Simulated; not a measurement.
# Simulated STM of Zr2NF2 MXene, 2 layers, AB

Aim: Tersoff-Hamann images and vacuum spectra of Zr2NF2 MXene, 2 layers, AB.

Method: plane-wave DFT, LDA, built-in PAW, in the first sound run; inputs show where later runs differ.

## Step 1: The structure

The cell holds 10 atoms: 4 F, 4 Zr and 2 N. Cell: a = 3.217 Å, b = 3.217 Å, c = 55.168 Å, α = 90.0°, β = 90.0°, γ = 120.0°. Vacuum lies along c.

Structure file:

```cif
data_structure
_symmetry_space_group_name_H-M 'P 1'
_symmetry_Int_Tables_number 1
_cell_length_a 3.2175
_cell_length_b 3.2175
_cell_length_c 55.1682
_cell_angle_alpha 90.000
_cell_angle_beta 90.000
_cell_angle_gamma 120.000
_cell_volume 494.60
loop_
_atom_site_label
_atom_site_type_symbol
_atom_site_fract_x
_atom_site_fract_y
_atom_site_fract_z
_atom_site_occupancy
F1 F 0.33333 0.66667 0.39062 1
Zr2 Zr 0.66667 0.33333 0.41006 1
N3 N 0.00000 0.00000 0.43308 1
Zr4 Zr 0.33333 0.66667 0.45609 1
F5 F 0.66667 0.33333 0.47553 1
F6 F 0.66667 0.33333 0.52447 1
Zr7 Zr 0.00000 0.00000 0.54391 1
N8 N 0.33333 0.66667 0.56692 1
Zr9 Zr 0.66667 0.33333 0.58994 1
F10 F 0.00000 0.00000 0.60938 1
```

## Step 2: Relaxation

The starting cell is a guess, so the in-plane lattice and the atoms are relaxed first, with the slab cut off from its images along the normal.

File input.yaml:

```yaml
crystal:
  lattice:
    - [3.2175, 0.0, 0.0]
    - [-1.60875, 2.7864367367, 0.0]
    - [0.0, 0.0, 55.1681591148]
  atoms:
    - { symbol: F, position: [0.3333333333, 0.6666666667, 0.3906238734] }
    - { symbol: Zr, position: [0.6666666667, 0.3333333333, 0.4100644351], spin: 1.0 }
    - { symbol: "N", position: [0.0, 0.0, 0.4330766181] }
    - { symbol: Zr, position: [0.3333333333, 0.6666666667, 0.4560888012], spin: 1.0 }
    - { symbol: F, position: [0.6666666667, 0.3333333333, 0.4755293629] }
    - { symbol: F, position: [0.6666666667, 0.3333333333, 0.5244706371] }
    - { symbol: Zr, position: [0.0, 0.0, 0.5439111988], spin: -1.0 }
    - { symbol: "N", position: [0.3333333333, 0.6666666667, 0.5669233819] }
    - { symbol: Zr, position: [0.6666666667, 0.3333333333, 0.5899355649], spin: -1.0 }
    - { symbol: F, position: [0.0, 0.0, 0.6093761266] }
  periodic: [true, true, false]
magnetization:
  spin_polarized: true
kpoints:
  mp_grid: { grid: [10, 10, 1] }
hamiltonian:
  xc: lda
scf:
  occupations: { method: fermi_dirac, width: 0.05 }
  convergence: { dr2_threshold: 1.0e-09 }
relax:
  f_tol: 0.015
  max_steps: 90
  cell: {}
output:
  write_potential: true
  write_density: true
  volumetric_format: npy
```

On the command line:

```
$ dft run input.yaml --threads 4 --pin off --max-ram 6144MiB --backend cpu --events-out ev --progress --plain --runs-dir out
```

Numbers of over 12 decimals in the logs are rounded to 6 here.

The log of the run:

```text
Warning: relax.cell: scf.convergence.dr2_threshold = 1e-9 eV is looser than the 2.05337271509e-10 eV advised for a relaxation that steers and ends on the stress (1e-10 eV for each atom of the cell: 10, times the square of relax.cell.stress_2d_tol = 0.05 N/m over 22.1 Å (the atoms' height at the walk's start and 5 Å past either face), 2.266e-2 GPa, over a crystal's default 0.05). What an SCF threshold leaves in a stress goes as its square root, and in the free energy as the threshold itself, and one threshold admits the most on a small cell: [figures from the program's tests cut] Set scf.convergence.dr2_threshold to 2.05337271509e-10 eV or tighter. [rest of the remark cut]
Engine: dft, aarch64-unknown-linux-gnu
Pseudopotentials: kind: paw
Pseudopotential: F, paw, valence charge 7, recommended cutoff 420 eV (normal), F.paw
Pseudopotential: Zr, paw, valence charge 12, recommended cutoff 420 eV (normal), Zr.paw
Pseudopotential: N, paw, valence charge 5, recommended cutoff 420 eV (normal), N.paw
Functional definition: SPW92
  exchange = slater_x
  correlation = pw_c
Crystal: 10 atoms, lattice volume = 494.602 Å³
Basis set: ecut = 420 eV, 9845 PW (Γ)
Bands: 55, of which v1, the nominal top of the filled ones, is band 43 counted from 1 (42 counted from 0)
Symmetry: 6 space group operations
Space group: P3m1 (ITA 156), of the structure as read, at distance tolerance 7.9e-5 Å
Magnetic group: BNS 164.87 (UNI 1317), of the structure as read, at distance tolerance 7.9e-5 Å
k-points: 14 of 100 (time reversal used)
Non-local potential: F, projectors of the file, l = 0: 2, l = 1: 2, l = 2: 1
Non-local potential: Zr, projectors of the file, l = 0: 3, l = 1: 2, l = 2: 2, l = 3: 2
Non-local potential: N, projectors of the file, l = 0: 2, l = 1: 2, l = 2: 1
PAW form: soft (Blöchl's): semilocal exchange-correlation on the pseudo side does not see the compensation charge
PAW frozen core: F, regenerated for the run's functional, and the local potential with it (the file was generated under x = pbe(κ = 0.804, μ = 0.219515), c = pbe(β = 0.066725))
PAW frozen core: Zr, regenerated for the run's functional, and the local potential with it (the file was generated under x = pbe(κ = 0.804, μ = 0.219515), c = pbe(β = 0.066725))
PAW frozen core: N, regenerated for the run's functional, and the local potential with it (the file was generated under x = pbe(κ = 0.804, μ = 0.219515), c = pbe(β = 0.066725))
PAW one-centre angular grid: F, 110 points (default); XC on 64 Gauss nodes
PAW one-centre angular grid: Zr, 590 points (default); XC on 64 Gauss nodes
PAW one-centre angular grid: N, 110 points (default); XC on 64 Gauss nodes
Initial density: superposition of atomic densities (neutral atoms: chi_scale 0, normalization atom)
Starting moments: Σ|m| = 4 μB on 4 of 10 sites
Starting magnetic order: antiferromagnet; an inversion exchanges its spin sublattices: spin-degenerate at every k-point
Initial wavefunctions: pseudopotential atomic-orbital guess
Functional: x = slater, c = lda
SCF iter   1: F=—  HF=-20254.278798 eV  |F-HF|=—  |Δ(HF+E_count)|=         —  Δρ=3.12e-2 (↑3.12e-2 ↓3.12e-2)  dr2=3.41e1  dr2_m=3.26e-1  M=-0.000 μB ∫|m|=1.261 μB  β_m=0.30  ethr=3.10e-3  ⟨swp⟩=10.8  Hψ=10097  notcnv=0  defer=25
Mixer restart at iter 1: flushing history
preconditioner: auto → LDOS  [metal: Δε(μ)=0.065 eV  Ē_g=11.109 eV  σ=0.050 eV  W_gap=0.31  n_scr=34 (ndim 8)  ℏωp=11.3 eV  f_vac=0.723  D(μ)=3.17/eV (n_scr^D=18)]
spin=Collinear: LDOS preconditioning applied to the charge; magnetization (m = ρ↑ − ρ↓) channel mixes plain (no charge-response kernel on spin).
SCF iter   2: F=—  HF=-20248.101023 eV  |F-HF|=—  |Δ(HF+E_count)|=    6.18e0  Δρ=1.65e-2 (↑1.65e-2 ↓1.65e-2)  dr2=1.05e1  dr2_m=1.87e-1  M=0.000 μB ∫|m|=1.039 μB  β_m=0.47  ethr=3.10e-3  ⟨swp⟩=4.8  Hψ=3661  notcnv=0  defer=78
SCF iter   3: F=—  HF=-20245.856793 eV  |F-HF|=—  |Δ(HF+E_count)|=    2.24e0  Δρ=5.32e-3 (↑5.30e-3 ↓5.32e-3)  dr2=2.22e-1  dr2_m=3.80e-2  M=0.000 μB ∫|m|=0.578 μB  β_m=0.58  ethr=3.10e-3  ⟨swp⟩=6.1  Hψ=3924  notcnv=0  defer=75
SCF iter   4: F=—  HF=-20245.991456 eV  |F-HF|=—  |Δ(HF+E_count)|=         —  Δρ=2.55e-3 (↑2.55e-3 ↓2.54e-3)  dr2=4.48e-2  dr2_m=1.64e-2  M=0.000 μB ∫|m|=0.152 μB  β_m=0.58  ethr=2.58e-4  ⟨swp⟩=5.4  Hψ=3876  notcnv=0  defer=78
SCF iter   5: F=—  HF=-20245.985268 eV  |F-HF|=—  |Δ(HF+E_count)|=   6.19e-3  Δρ=8.73e-4 (↑8.73e-4 ↓8.64e-4)  dr2=1.88e-3  dr2_m=2.48e-3  M=0.000 μB ∫|m|=0.073 μB  β_m=0.76  ethr=5.21e-5  ⟨swp⟩=4.5  Hψ=3361  notcnv=0  defer=71
SCF iter   6: F=—  HF=-20245.987226 eV  |F-HF|=—  |Δ(HF+E_count)|=   1.96e-3  Δρ=1.62e-4 (↑1.62e-4 ↓1.62e-4)  dr2=1.97e-4  dr2_m=8.18e-5  M=0.000 μB ∫|m|=0.014 μB  β_m=0.77  ethr=2.18e-6  ⟨swp⟩=4.0  Hψ=3729  notcnv=0  defer=66
SCF iter   7: F=—  HF=-20245.987278 eV  |F-HF|=—  |Δ(HF+E_count)|=   5.12e-5  Δρ=4.98e-5 (↑4.98e-5 ↓4.48e-5)  dr2=2.04e-5  dr2_m=6.77e-6  M=0.000 μB ∫|m|=0.004 μB  β_m=0.89  ethr=2.29e-7  ⟨swp⟩=3.5  Hψ=3302  notcnv=0  defer=63
SCF iter   8: F=—  HF=-20245.987288 eV  |F-HF|=—  |Δ(HF+E_count)|=   1.03e-5  Δρ=1.54e-5 (↑1.49e-5 ↓1.54e-5)  dr2=3.50e-6  dr2_m=7.22e-8  M=0.000 μB ∫|m|=0.000 μB  β_m=0.79  ethr=2.37e-8  ⟨swp⟩=3.7  Hψ=3641  notcnv=0  defer=62
SCF iter   9: F=—  HF=-20245.987287 eV  |F-HF|=—  |Δ(HF+E_count)|=   8.13e-7  Δρ=3.50e-6 (↑3.50e-6 ↓3.46e-6)  dr2=5.23e-7  dr2_m=2.18e-8  M=0.000 μB ∫|m|=0.000 μB  β_m=0.89  ethr=4.07e-9  ⟨swp⟩=3.1  Hψ=3184  notcnv=0  defer=62
SCF iter  10: F=—  HF=-20245.987287 eV  |F-HF|=—  |Δ(HF+E_count)|=   1.68e-7  Δρ=1.30e-6 (↑1.30e-6 ↓1.27e-6)  dr2=2.39e-8  dr2_m=2.17e-10  M=0.000 μB ∫|m|=0.000 μB  β_m=0.82  ethr=6.08e-10  ⟨swp⟩=3.0  Hψ=2704  notcnv=0  defer=62
SCF iter  11: F=—  HF=-20245.987287 eV  |F-HF|=—  |Δ(HF+E_count)|=   9.58e-9  Δρ=2.89e-7 (↑2.89e-7 ↓2.79e-7)  dr2=1.20e-9  dr2_m=1.24e-10  M=0.000 μB ∫|m|=0.000 μB  β_m=0.84  ethr=2.78e-11  ⟨swp⟩=3.9  Hψ=3854  notcnv=0  defer=62
SCF iter  12: F=-20245.987287 eV  HF=-20245.987287 eV  |F-HF|=1.75e-10  |Δ(HF+E_count)|=  8.22e-10  Δρ=9.78e-8 (↑8.78e-8 ↓9.78e-8)  dr2=1.23e-10  dr2_m=1.11e-11  M=0.000 μB ∫|m|=0.000 μB  ethr=1.16e-12  ⟨swp⟩=9.0  Hψ=12147  notcnv=0
WARN: the starting moments were not kept: the SCF closed with an absolute magnetisation of 6.5e-6 μB, where they sum to 4 μB in size (4 sites). That is at most 0.1 of that sum. Measured as dr2_m measures the in/out step, that magnetisation stands 2.0e-12 eV from none, at or under the dr2_threshold of 1.0e-9 eV: it is no larger than a step whose dr2_m would equal this threshold. The system may hold no moment; this SCF [...]
[...]
iter 1 solved again at ethr=1.43e-7 eV; its pass at ethr=3.10e-3 eV (dr2=1.23e-4 eV) is discarded
SCF iter   1: F=—  HF=-20247.587021 eV  |F-HF|=—  |Δ(HF+E_count)|=         —  Δρ=1.05e-6 (↑1.05e-6 ↓1.05e-6)  dr2=4.52e-9  dr2_m=5.13e-12  M=-0.000 μB ∫|m|=0.000 μB  β_m=0.65  ethr=1.43e-7  ⟨swp⟩=6.9  Hψ=17160  notcnv=0
eigensolver tolerance schedule: the retry pair's looser diagonalisation over-reported the residual by 27241.87 of it (diagonalisation noise at an unbounded share of the residual, at the tolerance the schedule requests for it); recorded, not acted on — ethr = c·dr2/N_el stays at c = 1.0e-1
preconditioner: auto → Resta (q_TF=auto, 2.036 Å⁻¹)  ε∞=2.4  [insulator: Δε(μ)=0.391 eV  Ē_g=9.578 eV  σ=0.050 eV  W_gap=0.91  n_scr=34 (ndim 8)  ℏωp=11.3 eV  f_vac=0.734  D(μ)=0.84/eV (n_scr^D=8)  ε∞_Penn≈2.4  vacuum switching on, ρ_ref=6.7e-3 e/Å³]
spin=Collinear: Resta preconditioning applied to the charge; magnetization (m = ρ↑ − ρ↓) channel mixes plain (no charge-response kernel on spin).
SCF iter   2: F=—  HF=-20247.586620 eV  |F-HF|=—  |Δ(HF+E_count)|=   4.00e-4  Δρ=6.99e-7 (↑6.99e-7 ↓6.98e-7)  dr2=2.34e-8  dr2_m=1.21e-12  M=-0.000 μB ∫|m|=0.000 μB  β_m=0.30  ethr=5.26e-12  ⟨swp⟩=7.2  Hψ=7250  notcnv=0
SCF iter   3: F=—  HF=-20247.586620 eV  |F-HF|=—  |Δ(HF+E_count)|=   1.14e-9  Δρ=6.25e-7 (↑6.25e-7 ↓6.23e-7)  dr2=1.25e-8  dr2_m=1.62e-12  M=-0.000 μB ∫|m|=0.000 μB  β_m=0.26  ethr=5.26e-12  ⟨swp⟩=2.8  Hψ=2290  notcnv=0
SCF iter   4: F=—  HF=-20247.586620 eV  |F-HF|=—  |Δ(HF+E_count)|=  8.91e-10  Δρ=3.50e-7 (↑3.50e-7 ↓3.48e-7)  dr2=6.92e-10  dr2_m=8.54e-13  M=-0.000 μB ∫|m|=0.000 μB  β_m=0.33  ethr=5.26e-12  ⟨swp⟩=2.4  Hψ=2206  notcnv=0
SCF iter   5: F=-20247.586620 eV  HF=-20247.586620 eV  |F-HF|=8.88e-10  |Δ(HF+E_count)|=  1.96e-10  Δρ=1.63e-7 (↑1.62e-7 ↓1.63e-7)  dr2=2.05e-10  dr2_m=2.64e-13  M=-0.000 μB ∫|m|=0.000 μB  ethr=1.00e-12  ⟨swp⟩=13.9  Hψ=12690  notcnv=0
the starting moments were not kept: the SCF closed with an absolute magnetisation of 4.4e-7 μB, where they sum to 4 μB in size (4 sites). That is at most 0.1 of that sum. Measured as dr2_m measures the in/out step, that magnetisation stands 2.2e-14 eV from none, at or under the dr2_threshold of 1.0e-9 eV: it is no larger than a step whose dr2_m would equal this threshold.
SCF 10 converged in 5 iterations: F = -20247.586620 eV  dr2 = 2.05e-10
relax step  10: F+E_penalty+E_count = -20247.58662019 eV  Δ(F+E_penalty+E_count) = -2.070e-4 eV  max|allowed force component| = 2.262e-3 eV/Å  Δτ_max = 0.0000 Å  P = +0.031 N/m  Ω = 497.755 Å³  fix = [c, alpha, beta]  reactions: c +0.000 N/m  stress off target by 3.08e-2 N/m on what of the cell is left free  SCF on the basis re-selected at this cell (its energy is not comparable with the rows above)  (5 SCF iters)
basis re-selected at this cell: Δ(F+E_penalty+E_count) = -2.070e-4 eV, ΔP = +0.002 N/m vs the last step (what re-selecting the basis moved, of the pressure what is left beyond the Pulay correction that the steps carried, after the strain that the cell walked since its last selection, with what the two solves' SCF thresholds leave and, on support functions, any second-order correction that the steps lacked; it is no m [...]
WARN: The output density's exchange-correlation potential varies sharply where the density is thin. Do not read a vacuum level from v_tot or v_xc, or from such a field of the output density. On a cell that repeats whose density bears no net charge and no dipole along the vacuum's axis use v_es (v_loc + v_h of the components); under efield.dipole_correction with no amplitude use v_es + v_field, which holds any externa [...]
SCF converged after 5 iterations
Magnetization: -0.0000 μB (43.0000 up, 43.0000 down)
Absolute magnetization: 0.0000 μB (∫|ρ↑−ρ↓|, with the PAW one-centre terms)
Spin contamination: 0.0000 ħ² per cell (⟨S²⟩ above its minimum at these occupations)
Per-site moments (μB) at R_I (Å): [(-1.567172682245723e-8, 0.935118), (1.4660395445368281e-8, 0.904670), (2.666034646458222e-8, 0.904586), (-2.4804814606521323e-8, 0.904586), (3.5605209359817244e-8, 0.935122), (-2.5560200222783254e-8, 0.935122), (2.050603429167301e-8, 0.904586), (-1.479718294917088e-8, 0.904586), (-1.620517135006876e-8, 0.904670), (1.2980677656956307e-8, 0.935118)]
Free energy (F): -20247.586620 eV
Harris-Foulkes:  -20247.586620 eV  (|F-HF|=8.88e-10)
Internal energy: -20247.577173 eV  (E = F + TS)
E sigma→0 (E₀):  -20247.581897 eV
Entropy (-TS):   -0.009447 eV (-0.945 meV/atom)
Fermi energy:    -3.581181 eV
--- Per-component energies (eV) ---
  E_band       = -1916.219970
  E_kinetic    = 2440.666815
  E_local      = -667010.754858  (includes V_loc(G=0)·N_el)
  E_nonlocal   = 730.022568
  E_hartree    = 331947.899977
  E_xc         = -1082.447176
  E_vxc        = -1331.021437  (∫ρ·V_xc dr)
  E_paw        = -12382.321636  (= ΣΔE_a)
  E_vpaw       = -640.941450  (= ΣTr[D̂ρ^β])
  E_aug_tail   = 0.008372  (compensation charges beyond the density's cutoff)
  E_ewald      = 325107.254066
  E_core_change = 2.094699  (= ΣΔE_core)
  E_smearing   = -0.009447  (= −TS)
  E_closure    = -0.000000  (closes the sum)
  Σ components = -20247.586620   (vs F -20247.586620, Δ=0.00e0)
--- Forces (eV/Å), atoms counted from 1 ---
  atom   1  F      0.00000000     0.00000000    -0.00090247
  atom   2  Zr     0.00000000    -0.00000000     0.00090058
  atom   3  N      0.00000000     0.00000000    -0.00226040
  atom   4  Zr     0.00000000     0.00000000     0.00200463
  atom   5  F      0.00000000    -0.00000000     0.00026748
  atom   6  F      0.00000000     0.00000000    -0.00026863
  atom   7  Zr     0.00000000    -0.00000000    -0.00200721
  atom   8  N     -0.00000000    -0.00000000     0.00226172
  atom   9  Zr    -0.00000000     0.00000000    -0.00089896
  atom  10  F      0.00000000    -0.00000000     0.00090068
  max |Σ_I F_I| component: 2.58e-6 eV/Å
--- 2D stress c σ (N/m, compression-positive) ---
        0.030839      -0.000000       0.000000
       -0.000000       0.030839       0.000000
        0.000000       0.000000       0.000000
  P = ½ c Tr σ = 0.0308 N/m
--- Band table (eV; the first three rows and the last of 28) ---
  k-point 0 ↑: bands = [... 39 lower, -9.1314, -4.2148, -4.2148, -4.2144, -4.2144, -3.4641, -3.4330, -2.7583, ... 8 higher]
  k-point 1 ↑: bands = [... 39 lower, -9.1640, -4.6000, -4.5951, -3.9980, -3.9976, -3.4569, -3.4457, -2.5042, ... 8 higher]
  k-point 2 ↑: bands = [... 39 lower, -9.1991, -5.3072, -5.2987, -3.3897, -3.3891, -3.3773, -3.3666, -2.2654, ... 8 higher]
  k-point 13 ↓: bands = [... 39 lower, -9.1634, -4.1362, -4.1153, -4.1034, -4.0991, -2.7765, -2.7487, -1.4458, ... 8 higher]
  the weakly bound empty levels are not read free of the cell's end (no_gap_told)
--- Relaxed structure (8 steps of the walk, 8 accepted, 2 SCFs on fresh bases) ---
  F+E_penalty+E_count = -20247.58662019 eV   max|allowed force component| = 2.262e-3 eV/Å   (the final SCF, on the basis selected at the relaxed cell)
  cell:  # Å, volume = 497.7552 Å³
    - [3.227738, 7.577996884561514e-19, 0]
    - [-1.613869, 2.795304, 0]
    - [0, 0, 55.1681591148]
  atoms:
    - { symbol: F, position: [0.333333, 0.666667, 0.385272] }
    - { symbol: Zr, position: [0.666667, 0.333333, 0.408671] }
    - { symbol: N, position: [-1.3390837948489441e-17, -2.2204460492586933e-17, 0.429631] }
    - { symbol: Zr, position: [0.333333, 0.666667, 0.450584] }
    - { symbol: F, position: [0.666667, 0.333333, 0.473983] }
    - { symbol: F, position: [0.666667, 0.333333, 0.526017] }
    - { symbol: Zr, position: [-2.4749471352817152e-17, -2.2204460492584668e-17, 0.549416] }
    - { symbol: N, position: [0.333333, 0.666667, 0.570369] }
    - { symbol: Zr, position: [0.666667, 0.333333, 0.591329] }
    - { symbol: F, position: [-2.4555031083072237e-17, -2.2204460492584668e-17, 0.614728] }
```

Wall time 3.9 min (4 threads of Arm Neoverse V2, shared host); peak memory 1.5 GiB; 15 min of CPU time.

Relaxation path:

```csv
step,energy less that of the first step (eV),largest force component (eV/Å),volume (Å³)
1,0.0000,4.5570,494.60
2,-1.2133,2.4218,497.70
3,-1.5683,0.4691,492.40
4,-1.5940,0.1382,496.15
5,-1.5956,0.0127,497.39
6,-1.5959,0.0055,497.57
7,-1.5960,0.0035,497.58
8*,-1.5993,0.0035,497.58
9,-1.5991,0.0023,497.76
10*,-1.5993,0.0023,497.76
```

Relaxation steps marked * repeat the geometry before them on a plane-wave basis chosen anew for their cell, so energy and pressure can jump there.

The run keeps the 6 symmetry operations that it works with, so distortions that break them were not tested.

| cell as run | before | after | change |
| --- | --- | --- | --- |
| a (Å) | 3.217 | 3.228 | +0.3 % |
| b (Å) | 3.217 | 3.228 | +0.3 % |

The atoms that moved most (Å, along periodic axes as changes of fractional coordinates times the final cell, across vacuum about the mean position):

```csv
atom,dx,dy,dz,length
Zr7,0.000,0.000,0.304,0.304
Zr4,0.000,0.000,-0.304,0.304
F10,0.000,0.000,0.295,0.295
F1,0.000,0.000,-0.295,0.295
N3,0.000,0.000,-0.190,0.190
N8,0.000,0.000,0.190,0.190
F6,0.000,0.000,0.085,0.085
F5,0.000,0.000,-0.085,0.085
```

The relaxed structure:

```cif
data_structure
_symmetry_space_group_name_H-M 'P 1'
_symmetry_Int_Tables_number 1
_cell_length_a 3.2277
_cell_length_b 3.2277
_cell_length_c 55.1682
_cell_angle_alpha 90.000
_cell_angle_beta 90.000
_cell_angle_gamma 120.000
_cell_volume 497.76
loop_
_atom_site_label
_atom_site_type_symbol
_atom_site_fract_x
_atom_site_fract_y
_atom_site_fract_z
_atom_site_occupancy
F1 F 0.33333 0.66667 0.38527 1
Zr2 Zr 0.66667 0.33333 0.40867 1
N3 N 0.00000 0.00000 0.42963 1
Zr4 Zr 0.33333 0.66667 0.45058 1
F5 F 0.66667 0.33333 0.47398 1
F6 F 0.66667 0.33333 0.52602 1
Zr7 Zr 0.00000 0.00000 0.54942 1
N8 N 0.33333 0.66667 0.57037 1
Zr9 Zr 0.66667 0.33333 0.59133 1
F10 F 0.00000 0.00000 0.61473 1
```

This step gave:

* energy at zero smearing: -20247.5819 eV

The lattice constant a goes from 3.217 to 3.228 Å.

[end of part 1 of 3]

[Logs are printed without paths, hosts, clocks, repeated set-up lines and the standing remarks that a program may print on its own settings, such as how far it seeks lower states.]

[Hosts, paths, dates, database ids (printed as entryN), source tags and the programs' standing remarks are cut or masked in the printed files.]
